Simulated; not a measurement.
Computed results, one entry a study.

```json
{"subject": "The 2H-WTe2 monolayer under a gate", "lattice_ang": [[3.5097, 0.0, 0.0], [-1.7548, 3.0395, 0.0], [0.0, 0.0, 37.6483]], "atoms": [["Te", 0.3333, 0.6667, 0.4515], ["W", 1.0, 1.0, 0.5], ["Te", 0.3333, 0.6667, 0.5485]], "method": "plane-wave DFT, PBE-D3(BJ), built-in PAW (and 2 further levels or steps)", "program": "unnamed code", "settings_of_one_run": "cutoff 420 eV, 48×48×1 k-mesh, Fermi-Dirac occupations, smearing width 0.02585 eV, 1 layers, stack 2H-WTe2 monolayer, gates one, above, added electrons 0, PAW set soft 2, distance from the layer to a gate 5 Å", "cost": "10 runs, 17 min in all on 4 threads of Arm Neoverse V1, shared host (the runs of this entry)", "notes": "The program’s warnings: xc potential rough in thin density. Spin-orbit coupling is left out, which matters for the bands of elements this heavy.", "results": {"gap_with_uncharged_gates": "1.20 eV", "gate_voltage_at_11x1e13_holes_per_cm2": "-8.38 V", "fermi_level_shift_at_11x1e13_holes_per_cm2": "-0.79 eV", "gate_voltage_at_6x1e13_electrons_per_cm2": "+4.56 V", "fermi_level_shift_at_6x1e13_electrons_per_cm2": "+0.64 eV", "total_capacitance_near_9x1e13_holes_per_cm2": "2.25 µF/cm²", "mean_quantum_capacitance_near_9x1e13_holes_per_cm2": "129 µF/cm²"}}
```

[Logs are printed without paths, hosts, clocks, repeated set-up lines and the standing remarks that a program may print on its own settings, such as how far it seeks lower states.]

[Hosts, paths, dates, database ids (printed as entryN), source tags and the programs' standing remarks are cut or masked in the printed files.]

[Maps of the electrostatic potential energy from the program leave out the sawtooth potential of an applied field or a dipole correction, so their vacuum need not be flat; planar profiles and work functions include it.]
